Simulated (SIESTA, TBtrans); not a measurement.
# 1 layer of Pt in Fe(100), on the host's in-plane sites: electron transport, first of a series, part 2 of 4

Aim: the trend of the conductance over a series that starts from 1 layer of Pt in Fe(100), on the host's in-plane sites. The current runs along the third cell vector; the first and last atoms are layers of the leads.

SIESTA 5.4.2 and TBtrans 5.4.2; PBE, numerical atomic orbitals (SZP), PseudoDojo norm-conserving files converted to PSML; Green functions with half-infinite leads (the session's first sound run).

So far. Step 2 (The electrode): SIESTA lists orbital radii in bohr. The longest on the lead's atoms, 6.58 bohr, is 3.48 Å, so two such orbitals overlap up to 6.96 Å; the nearest atoms of layers two apart are 10.11 Å apart. The projectors of the pseudopotentials let the Hamiltonian reach a little farther than the overlap. Step 3 (The junction at zero bias, 18 atoms, case layers 1): This run is periodic; the leads' self-energies come in only at the next step.

## 4. T(E) at 0 V, 18 atoms, case layers 1

This step: PBE, numerical atomic orbitals (SZP), PseudoDojo norm-conserving files converted to PSML; Hamiltonian of the periodic cell between leads' self-energies (TBtrans 5.4.2).

With the Hamiltonian fixed, the transmission follows on an energy grid along the real axis; no further self-consistency is needed.

The input, TBT.fdf:

```
TS.Voltage 0 eV
TBT.HS DEV.TSHS
%block TBT.k
  18 0 0 0.0
  0 18 0 0.0
  0 0 1 0.0
%endblock TBT.k
%block TBT.Contour.line
  from -1.02 eV to 1.02 eV
  delta 0.04 eV
  method mid-rule
%endblock TBT.Contour.line
TBT.T.Bulk true
TBT.DOS.Gf true
TBT.T.Eig 0
TBT.Elecs.Eta 0.0001 eV
%include DEV.fdf
```

Command:

```sh
> OMP_NUM_THREADS=1 mpirun -n 4 tbtrans TBT.fdf > s0.tbt0.out
```

Output:

```text
[set-up: chosen lines alone; mixer, timer, moment and ruler lines and repeats of a warning are left out throughout]
                           *  WELCOME TO TBtrans  *
reinit: Reading from file TBT.fdf
reinit: System Label: DEV
tbt: Number of transport k-points = 164
tbt: Electronic temperature (reference)             =  300.0000 K
tbt: No applied bias
tbt:           >> Electrodes <<
tbt: >> Left
tbt:   Chemical shift                               =    0.000000 eV
tbt:   Electronic temperature                       =  300.000000 K
tbt:   Electrode self-energy imaginary Eta          =  0.1000E-03 eV
tbt: >> Right
tbt:   Chemical shift                               =    0.000000 eV
tbt:   Electronic temperature                       =  300.000000 K
tbt:   Electrode self-energy imaginary Eta          =  0.1000E-03 eV
ts:              >> TBtrans contour <<
 Left principal cell is perfect!
 Right principal cell is perfect!
Region (6): [A]-device
  [ 7 -- 12 ]
  [ 1 -- 6 ]
  [ 7 -- 10 ]
  [ 13 -- 18 ]
  [ 9 -- 12 ]
Region (2): [TRI] device region
tbt: [memory] sum of electrode and sparse: 5.857 MB
tbt: Estimated file size of DEV.TBT_UP.nc: 7.571 MB
[...]
Currents (ensure entire Fermi function window):
Left -> Right, V [V] / I [A]:  0.00000     V /  0.00000     A
Left -> Right, V [V] / P [W]:  0.00000     V /  0.00000     W
[...]
tbt: Estimated file size of DEV.TBT_DN.nc: 7.571 MB
[...]
Currents (ensure entire Fermi function window):
Left -> Right, V [V] / I [A]:  0.00000     V /  0.00000     A
Left -> Right, V [V] / P [W]:  0.00000     V /  0.00000     W
```

Elapsed: 3.3 min, on 4 MPI ranks of Arm Neoverse V1, shared host; peak memory 0.25 GiB.

This step gave:

```yaml
transmission_of_spin_up: 0.9678
transmission_of_spin_down: 0.2640
open_channels_spin_up: 2.047
open_channels_spin_down: 0.6721
conductance: 0.6039 G₀
conductance_per_area: 5.84e14 S/m²
```

Each spin. Transmission against energy, zero at the Fermi level:

```
energy (eV)     up   down
     -1.000  0.927  0.640
     -0.960   1.04  0.629
     -0.880   1.12  0.630
     -0.840   1.19  0.640
     -0.800   1.23  0.612
     -0.720   1.23  0.551
     -0.680   1.19  0.528
     -0.640   1.17  0.523
     -0.560   1.19  0.481
     -0.520   1.13  0.459
     -0.440   1.05  0.375
     -0.400   1.01  0.374
     -0.360  0.995  0.355
     -0.280   1.05  0.320
     -0.240   1.03  0.299
     -0.200   1.02  0.252
     -0.120  0.985  0.230
     -0.080  0.983  0.240
     -0.040  0.981  0.229
      0.000  0.968  0.264
      0.040  0.934  0.242
      0.080  0.930  0.236
      0.120  0.947  0.270
      0.160  0.958  0.237
      0.200  0.932  0.242
      0.240  0.925  0.240
      0.280  0.934  0.255
      0.360  0.983  0.229
      0.400  0.994  0.222
      0.440  0.993  0.218
      0.520   1.01  0.233
      0.560   1.02  0.255
      0.640   1.03  0.296
      0.680   1.03  0.302
      0.720   1.03  0.301
      0.800   1.03  0.416
      0.840   1.05  0.435
      0.880   1.05  0.473
      0.960   1.05  0.677
      1.000   1.09  0.621
```

At the mean Fermi level; k in fractions of b1, b2. Transmission by k, spin up, the first 40 of 164 rows:

```
      k1       k2    weight        t
 -0.4444        0  0.006173    1.045
 -0.3889        0  0.006173    1.084
 -0.3333        0  0.006173    1.078
 -0.2778        0  0.006173    1.065
 -0.2222        0  0.006173    1.049
 -0.1667        0  0.006173    1.025
 -0.1111        0  0.006173     1.15
-0.05556        0  0.006173    1.103
       0        0  0.003086    1.115
     0.5        0  0.003086   0.2827
 -0.4444  0.05556  0.006173    1.029
 -0.3889  0.05556  0.006173    1.049
 -0.3333  0.05556  0.006173    1.049
 -0.2778  0.05556  0.006173    1.042
 -0.2222  0.05556  0.006173    1.036
 -0.1667  0.05556  0.006173   0.9989
 -0.1111  0.05556  0.006173      1.2
-0.05556  0.05556  0.006173    1.083
       0  0.05556  0.006173    1.103
 0.05556  0.05556  0.006173    1.083
  0.1111  0.05556  0.006173      1.2
  0.1667  0.05556  0.006173   0.9989
  0.2222  0.05556  0.006173    1.036
  0.2778  0.05556  0.006173    1.042
  0.3333  0.05556  0.006173    1.049
  0.3889  0.05556  0.006173    1.049
  0.4444  0.05556  0.006173    1.029
     0.5  0.05556  0.006173  1.23e-7
 -0.4444   0.1111  0.006173   0.9939
 -0.3889   0.1111  0.006173   0.9988
 -0.3333   0.1111  0.006173    1.004
 -0.2778   0.1111  0.006173    1.015
 -0.2222   0.1111  0.006173    1.058
 -0.1667   0.1111  0.006173    1.074
 -0.1111   0.1111  0.006173    1.101
-0.05556   0.1111  0.006173      1.2
       0   0.1111  0.006173     1.15
 0.05556   0.1111  0.006173      1.2
  0.1111   0.1111  0.006173    1.101
  0.1667   0.1111  0.006173    1.074
```

Mulliken DOS an atom, spin up over height of the atomic layer and energy from the Fermi level.

Values in states/eV, 22 rows by 6 columns, each cell a mean:
```
0.16 0.12 0.14 0.12 0.16 0.15
0.17 0.12 0.14 0.12 0.17 0.17
0.17 0.12 0.15 0.12 0.17 0.18
0.17 0.12 0.14 0.12 0.17 0.17
0.16 0.12 0.13 0.12 0.16 0.15
0.16 0.11 0.13 0.12 0.16 0.16
0.18 0.12 0.13 0.12 0.17 0.19
0.21 0.12 0.13 0.12 0.20 0.25
0.27 0.13 0.12 0.13 0.25 0.37
0.38 0.15 0.12 0.15 0.34 0.55
0.46 0.18 0.13 0.18 0.42 0.68
0.55 0.20 0.14 0.20 0.51 0.75
0.62 0.23 0.16 0.23 0.58 0.78
0.72 0.28 0.20 0.29 0.70 0.82
0.79 0.32 0.25 0.33 0.78 0.84
0.80 0.35 0.28 0.36 0.80 0.78
0.93 0.47 0.38 0.48 0.92 0.83
0.98 0.55 0.48 0.56 0.97 0.89
0.91 0.48 0.44 0.49 0.91 0.89
1.04 0.55 0.51 0.55 1.02 1.19
1.15 0.54 0.43 0.54 1.11 1.72
3.51 0.76 0.73 0.73 3.34 2.18
```
Columns: height of the atomic layer (Å) from 9.20 to 16.8 (not evenly spaced); rows upwards: energy from the Fermi level (eV) from -1 to 1.

At the mean Fermi level; k in fractions of b1, b2. Transmission by k, spin down, the first 40 of 164 rows:

```
      k1       k2    weight        t
 -0.4444        0  0.006173   0.9794
 -0.3889        0  0.006173   0.9959
 -0.3333        0  0.006173    0.858
 -0.2778        0  0.006173   0.5675
 -0.2222        0  0.006173   0.6852
 -0.1667        0  0.006173   0.7089
 -0.1111        0  0.006173   0.7105
-0.05556        0  0.006173   0.7322
       0        0  0.003086    1.492
     0.5        0  0.003086   0.7882
 -0.4444  0.05556  0.006173   0.4549
 -0.3889  0.05556  0.006173   0.2397
 -0.3333  0.05556  0.006173  0.05163
 -0.2778  0.05556  0.006173   0.1021
 -0.2222  0.05556  0.006173   0.9798
 -0.1667  0.05556  0.006173    1.331
 -0.1111  0.05556  0.006173     1.08
-0.05556  0.05556  0.006173   0.8038
       0  0.05556  0.006173   0.7322
 0.05556  0.05556  0.006173   0.8038
  0.1111  0.05556  0.006173     1.08
  0.1667  0.05556  0.006173    1.331
  0.2222  0.05556  0.006173   0.9798
  0.2778  0.05556  0.006173   0.1021
  0.3333  0.05556  0.006173  0.05163
  0.3889  0.05556  0.006173   0.2397
  0.4444  0.05556  0.006173   0.4549
     0.5  0.05556  0.006173  2.63e-5
 -0.4444   0.1111  0.006173  1.97e-7
 -0.3889   0.1111  0.006173  7.09e-6
 -0.3333   0.1111  0.006173  0.03481
 -0.2778   0.1111  0.006173  0.04515
 -0.2222   0.1111  0.006173  0.07427
 -0.1667   0.1111  0.006173    0.968
 -0.1111   0.1111  0.006173    1.367
-0.05556   0.1111  0.006173     1.08
       0   0.1111  0.006173   0.7105
 0.05556   0.1111  0.006173     1.08
  0.1111   0.1111  0.006173    1.367
  0.1667   0.1111  0.006173    0.968
```

Mulliken DOS an atom, spin down over height of the atomic layer and energy from the Fermi level.

Values in states/eV, 22 rows by 6 columns, each cell a mean:
```
0.61 1.19 0.58 1.20 0.59 0.64
0.40 0.72 0.39 0.72 0.39 0.47
0.35 0.77 0.48 0.77 0.34 0.41
0.28 0.85 0.26 0.91 0.29 0.39
0.18 0.51 0.19 0.50 0.17 0.30
0.16 0.52 0.18 0.51 0.16 0.26
0.14 0.47 0.15 0.46 0.14 0.23
0.18 0.62 0.19 0.61 0.17 0.22
0.15 0.48 0.13 0.47 0.14 0.18
0.19 0.60 0.14 0.59 0.18 0.15
0.34 1.39 0.31 1.33 0.30 0.27
0.31 0.74 0.15 0.72 0.29 0.19
0.30 0.38 0.07 0.37 0.30 0.16
0.33 0.31 0.06 0.31 0.36 0.22
0.34 0.29 0.07 0.29 0.36 0.32
0.43 0.37 0.08 0.38 0.47 0.47
0.66 0.47 0.10 0.46 0.71 0.78
0.75 0.50 0.11 0.49 0.83 0.91
0.84 0.54 0.12 0.52 0.94 1.04
0.92 0.59 0.14 0.57 0.99 1.05
0.98 0.62 0.15 0.59 1.08 1.18
1.03 0.65 0.16 0.62 1.11 1.20
```
Columns: height of the atomic layer (Å) from 9.20 to 16.8 (not evenly spaced); rows upwards: energy from the Fermi level (eV) from -1 to 1.

Each spin. Open channels of the lead against energy, zero at the Fermi level:

```
energy (eV)    up   down
     -1.000  2.45   2.54
     -0.920  2.83   2.61
     -0.800  2.58   2.39
     -0.720  2.47   2.28
     -0.600  2.37   1.91
     -0.520  2.37   1.76
     -0.440  2.21   1.28
     -0.320  2.26  0.931
     -0.240  2.23  0.869
     -0.160  2.10  0.807
     -0.040  2.10  0.660
      0.000  2.05  0.672
      0.040  2.07  0.678
      0.160  1.90  0.691
      0.240  1.58  0.777
      0.320  1.29  0.777
      0.440  1.14  0.845
      0.520  1.10  0.974
      0.600  1.11   1.02
      0.720  1.12   1.18
      0.800  1.14   1.43
      0.920  1.17   1.82
      1.000  1.19   2.01
```

Each spin; device region. Density of states against energy, zero at the Fermi level; read off at these points; values in states/eV:

```
energy (eV)     up  down
     -1.000   9.19  4.80
     -0.960   15.2  4.76
     -0.920   5.28  4.68
     -0.880   5.78  4.60
     -0.800   4.67  4.23
     -0.720   4.25  4.04
     -0.640   4.04  4.05
     -0.600   4.02  3.42
     -0.560   5.60  3.31
     -0.520   3.68  3.38
     -0.440   3.48  2.39
     -0.360   3.48  1.74
     -0.320   3.27  1.65
     -0.240   3.08  1.58
     -0.160   2.67  1.52
     -0.120   2.53  1.50
     -0.040   2.35  2.57
      0.000   2.22  2.04
      0.040   2.02  6.65
      0.120   1.76  2.30
      0.160   1.62  1.47
      0.240   1.23  1.46
      0.320   1.04  2.36
      0.360  0.972  1.78
      0.440  0.863  1.60
      0.520  0.832  1.86
      0.600  0.838  1.93
      0.640  0.846  1.78
      0.720  0.944  1.64
      0.800  0.883  4.44
      0.880  0.884  2.98
      0.920  0.841  3.81
      1.000  0.891  4.58
```

The conductance is 0.604 G0. By hand: With G0 = 2e²/h = 77.48 µS, G = 0.604 × 77.48 µS = 46.8 µS, a resistance of 21.4 kΩ a cell. Per area that is a resistance of 0.00171 Ω µm².

## 5. The junction at zero bias, 18 atoms, case layers 2

This step: PBE, numerical atomic orbitals (SZP), PseudoDojo norm-conserving files converted to PSML; periodic run of the junction (SIESTA 5.4.2).

System of this step: 2 layers of Pt in Fe(100), on the host's in-plane sites. The cell holds 18 atoms: 16 Fe and 2 Pt. Its edges and angles: a = 2.830 Å, b = 2.830 Å, c = 26.546 Å, α = 90.0°, β = 90.0°, γ = 90.0°. Regions: left electrode layer, 6 atoms (6 Fe); scattering region, 6 atoms (4 Fe and 2 Pt); right electrode layer, 6 atoms (6 Fe). The structure's axis is c.

Changed here: layers 2.

The input, DEV.fdf:

```
SystemLabel DEV
NumberOfAtoms 18
NumberOfSpecies 2
%block ChemicalSpeciesLabel
  1 26 Fe
  2 78 Pt
%endblock ChemicalSpeciesLabel
LatticeConstant 1.0 Ang
%block LatticeVectors
  2.830000 0.000000 0.000000
  0.000000 2.830000 0.000000
  0.000000 0.000000 26.546328
%endblock LatticeVectors
AtomicCoordinatesFormat Ang
%block AtomicCoordinatesAndAtomicSpecies
  0.000000 0.000000 0.707500 1
  1.415000 1.415000 2.122500 1
  0.000000 0.000000 3.537500 1
  1.415000 1.415000 4.952500 1
  0.000000 0.000000 6.367500 1
  1.415000 1.415000 7.782500 1
  0.000000 0.000000 9.197500 1
  1.415000 1.415000 10.612500 1
  0.000000 0.000000 12.296582 2
  1.415000 1.415000 14.249746 2
  0.000000 0.000000 15.933828 1
  1.415000 1.415000 17.348828 1
  0.000000 0.000000 18.763828 1
  1.415000 1.415000 20.178828 1
  0.000000 0.000000 21.593828 1
  1.415000 1.415000 23.008828 1
  0.000000 0.000000 24.423828 1
  1.415000 1.415000 25.838828 1
%endblock AtomicCoordinatesAndAtomicSpecies
%block DM.InitSpin
  1 2.50
  2 2.50
  3 2.50
  4 2.50
  5 2.50
  6 2.50
  7 2.50
  8 2.50
  11 2.50
  12 2.50
  13 2.50
  14 2.50
  15 2.50
  16 2.50
  17 2.50
  18 2.50
%endblock DM.InitSpin
XC.Functional GGA
XC.Authors PBE
PAO.BasisSize SZP
PAO.EnergyShift 0.01 Ry
PAO.SplitNorm 0.15
Mesh.Cutoff 300 Ry
ElectronicTemperature 300 K
Spin polarized
MaxSCFIterations 200
SCF.MustConverge true
SCF.DM.Tolerance 0.0001
SCF.H.Tolerance 0.001 eV
SCF.Mixer.Method Pulay
SCF.Mixer.Weight 0.05
SCF.Mixer.History 10
WriteMullikenPop 1
%block kgrid.MonkhorstPack
  10 0 0 0.0
  0 10 0 0.0
  0 0 2 0.0
%endblock kgrid.MonkhorstPack
%block TS.Elecs
  Left
  Right
%endblock TS.Elecs
%block TS.Elec.Left
  HS ELEC.TSHS
  DM-init bulk
  chemical-potential Left
  semi-inf-direction -A3
  electrode-position 1
  bulk true
  Eta 0.0001 eV
  Out-of-core true
  tbt.Out-of-core false
%endblock TS.Elec.Left
%block TS.Elec.Right
  HS ELEC.TSHS
  DM-init bulk
  chemical-potential Right
  semi-inf-direction +A3
  electrode-position end -1
  bulk true
  Eta 0.0001 eV
  Out-of-core true
  tbt.Out-of-core false
%endblock TS.Elec.Right
%block TS.ChemPots
  Left
  Right
%endblock TS.ChemPots
%block TS.ChemPot.Left
  mu V/2
  contour.eq
    begin
      C-Left
      T-Left
    end
%endblock TS.ChemPot.Left
%block TS.Contour.C-Left
  part circle
  from -120.0 eV + V/2 to -10 kT + V/2
  points 40
  method g-legendre
%endblock TS.Contour.C-Left
%block TS.Contour.T-Left
  part tail
  from prev to inf
  points 10
  method g-fermi
%endblock TS.Contour.T-Left
%block TS.ChemPot.Right
  mu -V/2
  contour.eq
    begin
      C-Right
      T-Right
    end
%endblock TS.ChemPot.Right
%block TS.Contour.C-Right
  part circle
  from -120.0 eV - V/2 to -10 kT - V/2
  points 40
  method g-legendre
%endblock TS.Contour.C-Right
%block TS.Contour.T-Right
  part tail
  from prev to inf
  points 10
  method g-fermi
%endblock TS.Contour.T-Right
TS.Elecs.Neglect.Principal true
TS.Contours.Eq.Pole 2.5 eV
%block TS.Contours.nEq
  neq
%endblock TS.Contours.nEq
%block TS.Contour.nEq.neq
  part line
  from -|V|/2 - 5 kT to |V|/2 + 5 kT
  delta 0.02 eV
  method mid-rule
%endblock TS.Contour.nEq.neq
Diag.ParallelOverK true
SaveElectrostaticPotential true
DM.UseSaveDM true
SolutionMethod diagon
TS.HS.Save true
```

Command:

```sh
> OMP_NUM_THREADS=1 mpirun -n 4 siesta DEV.fdf > s1.scf0.out
```

Output:

```text
[...]
initatomlists: Number of atoms, orbitals, and projectors:     18   234   352
siesta: k-grid: Number of k-points = 116
Attempting to read DM from file... Failed...
InitMesh: MESH = 30 x 30 x 288 = 259200
[...]
iscf     Eharris(eV)        E_KS(eV)     FreeEng(eV)     dDmax    Ef(eV) dHmax(eV)
[...]
scf:   42   -61651.356530   -61651.356514   -61651.394807  0.000126 -3.771980  0.001434
   scf:   43   -61651.356533   -61651.356523   -61651.394809  0.000093 -3.771950  0.002495
   scf:   44   -61651.356535   -61651.356529   -61651.394809  0.000045 -3.771911  0.001052
   scf:   45   -61651.356546   -61651.356538   -61651.394810  0.000074 -3.771848  0.000956
[...]
SCF Convergence by DM+H criterion
max |DM_out - DM_in|         :     0.0000741004
max |H_out - H_in|      (eV) :     0.0009560417
SCF cycle converged after 45 iterations
siesta:         Total =  -61651.356538
siesta:         Fermi =      -3.771848
Job completed
```

Wall time 3.4 min (4 MPI ranks); peak memory 0.9 GiB.

Mulliken moment by atom:

```
atom  Mulliken moment (μB)
 Fe1                  2.13
 Fe2                  2.13
 Fe3                  2.16
 Fe4                  2.11
 Fe5                  2.13
 Fe6                  2.21
 Fe7                  2.35
 Fe8                  2.95
 Pt9                  0.22
Pt10                  0.22
Fe11                  2.95
Fe12                  2.35
Fe13                  2.21
Fe14                  2.13
Fe15                  2.11
Fe16                  2.16
Fe17                  2.13
Fe18                  2.13
```

## 6. Transmission at zero bias, 18 atoms, case layers 2

This step: PBE, numerical atomic orbitals (SZP), PseudoDojo norm-conserving files converted to PSML; Hamiltonian of the periodic cell between leads' self-energies (TBtrans 5.4.2).

TBT.fdf is that of step 4.

Command:

```sh
> OMP_NUM_THREADS=1 mpirun -n 4 tbtrans TBT.fdf > s1.tbt0.out
```

Output:

```text
[set-up: chosen lines alone; mixer, timer, moment and ruler lines and repeats of a warning are left out throughout]
                           *  WELCOME TO TBtrans  *
reinit: Reading from file TBT.fdf
reinit: System Label: DEV
tbt: Number of transport k-points = 164
tbt: Electronic temperature (reference)             =  300.0000 K
tbt: No applied bias
tbt:           >> Electrodes <<
tbt: >> Left
tbt:   Chemical shift                               =    0.000000 eV
tbt:   Electronic temperature                       =  300.000000 K
[...]
Left principal cell is perfect!
 Right principal cell is perfect!
Region (6): [A]-device
  [ 7 -- 12 ]
  [ 1 -- 6 ]
  [ 7 -- 10 ]
  [ 13 -- 18 ]
  [ 9 -- 12 ]
Region (3): [TRI] device region
tbt: [memory] sum of electrode and sparse: 5.794 MB
tbt: Estimated file size of DEV.TBT_UP.nc: 7.571 MB
[...]
Currents (ensure entire Fermi function window):
Left -> Right, V [V] / I [A]:  0.00000     V /  0.00000     A
Left -> Right, V [V] / P [W]:  0.00000     V /  0.00000     W
[...]
tbt: Estimated file size of DEV.TBT_DN.nc: 7.571 MB
[...]
Currents (ensure entire Fermi function window):
Left -> Right, V [V] / I [A]:  0.00000     V /  0.00000     A
Left -> Right, V [V] / P [W]:  0.00000     V /  0.00000     W
```

Wall time 3.3 min (4 MPI ranks); peak memory 0.26 GiB.

Each spin. Transmission against energy, zero at the Fermi level:

```
energy (eV)     up    down
     -1.000   1.04   0.439
     -0.920   1.34   0.418
     -0.880   1.35   0.426
     -0.800   1.44   0.411
     -0.720   1.49   0.332
     -0.640   1.43   0.277
     -0.600   1.47   0.285
     -0.560   1.49   0.283
     -0.520   1.39   0.243
     -0.440   1.24   0.210
     -0.360   1.13   0.171
     -0.320   1.06   0.184
     -0.240   1.00   0.181
     -0.160  0.913   0.149
     -0.120  0.874   0.134
     -0.040  0.838   0.105
      0.000  0.830  0.0989
      0.040  0.813   0.127
      0.120  0.805   0.146
      0.160  0.810   0.159
      0.240  0.797   0.170
      0.320  0.828   0.189
      0.360  0.846   0.191
      0.440  0.872   0.189
      0.520  0.898   0.220
      0.600  0.907   0.219
      0.640  0.908   0.231
      0.720  0.905   0.289
      0.800  0.916   0.360
      0.880  0.927   0.374
      0.920  0.932   0.432
      1.000  0.941   0.457
```

The conductance is 0.470 G0, 22 % under that of the case layers 1. Per area that is a resistance of 0.00220 Ω µm².

(Continued in part 3 of 4.)

[Logs are printed without paths, hosts, clocks, repeated set-up lines and the standing remarks that a program may print on its own settings, such as how far it seeks lower states.]

[Hosts, paths, dates, database ids (printed as entryN), source tags and the programs' standing remarks are cut or masked in the printed files.]

[The hand estimate by Mott's formula is printed only where it lies within 25 % of the full integral.]
